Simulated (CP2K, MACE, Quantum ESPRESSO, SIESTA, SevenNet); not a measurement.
# Counterpoise by hand: MoTe2 on W(110) (47 atoms), CP2K double zeta, PBE+D3(BJ)

The cell holds 47 atoms (32 W, 5 Mo and 10 Te). Recipe: 1 layer(s) of MoTe2 at its own lattice constant on a slab of W(110) strained in the plane by up to 3.5 % to a common cell of 55 Å^2; gaps of 2.35 Å as starting values, 15 Å of vacuum, lowest layers held; not relaxed, displaced by a Gaussian of 0.01 Å. Lattice constants are starting values near those of PBE.

Calculated with CP2K 2026.2: PBE+D3(BJ); DZVP-MOLOPT-SR, GTH-PBE potentials, 600 Ry; k-points 2×1×1. All runs use one cell and frozen positions; the face is 54.57 Å².

| run | free energy (eV) |
| --- | --- |
| whole cell | -70939.452 |
| lower part alone | -59421.089 |
| upper part alone | -11513.508 |
| lower part, with the upper part's basis functions | -59421.246 |
| upper part, with the lower part's basis functions | -11513.653 |

Task: Find the interaction energy per area with and without counterpoise, and the basis set superposition error of each part.

Worked:

Uncorrected: -70939.452 − (-59421.089) − (-11513.508) = -4.855 eV, or -89.0 meV/Å².

The added functions change the lower part by -59421.246 − (-59421.089) = -0.157 eV and the upper part by -11513.653 − (-11513.508) = -0.145 eV, both downwards, as a larger basis should.

Counterpoise: -70939.452 − (-59421.246) − (-11513.653) = -4.553 eV, or -83.4 meV/Å².

A plane-wave run of the same three cells (Quantum ESPRESSO, PBE+D3(BJ); plane waves, SSSP efficiency, 45/360 Ry; k-points 2×1×1), whose basis doesn't follow the atoms, gives -5.155 eV, or -94.5 meV/Å². The uncorrected value lies 5.5 meV/Å² from it and the corrected one 11.0, on the same side. The dispersion terms, which don't depend on the basis, add -83.0 meV/Å² here and -83.6 in the plane-wave runs, so the programs' settings for them differ; with each taken off, the corrected value is -0.5 against -10.9 meV/Å².

Limits: the two programs also differ in potentials, and the geometry isn't a DFT minimum.

Measured cost of this study's runs, whether or not they are used above (PBE+D3(BJ), k-mesh 2×1×1), on shared hosts:

| program | run | formula | atoms | basis | hardware | runs | wall time |
| --- | --- | --- | --- | --- | --- | --- | --- |
| Quantum ESPRESSO's pw.x | SCF | Te10Mo5W32 | 47 | – | 4 MPI ranks of Arm Neoverse V2 | 1 | 29 min |
| Quantum ESPRESSO's pw.x | SCF | W | 32 | – | 4 MPI ranks of Arm Neoverse V2 | 1 | 14 min |
| Quantum ESPRESSO's pw.x | SCF | Te2Mo | 15 | – | 4 MPI ranks of Arm Neoverse V2 | 1 | 2.9 min |

[Hosts, paths, dates, database ids (printed as entryN), source tags and the programs' standing remarks are cut or masked in the printed files.]

[This study's Quantum ESPRESSO runs used version 7.5.]
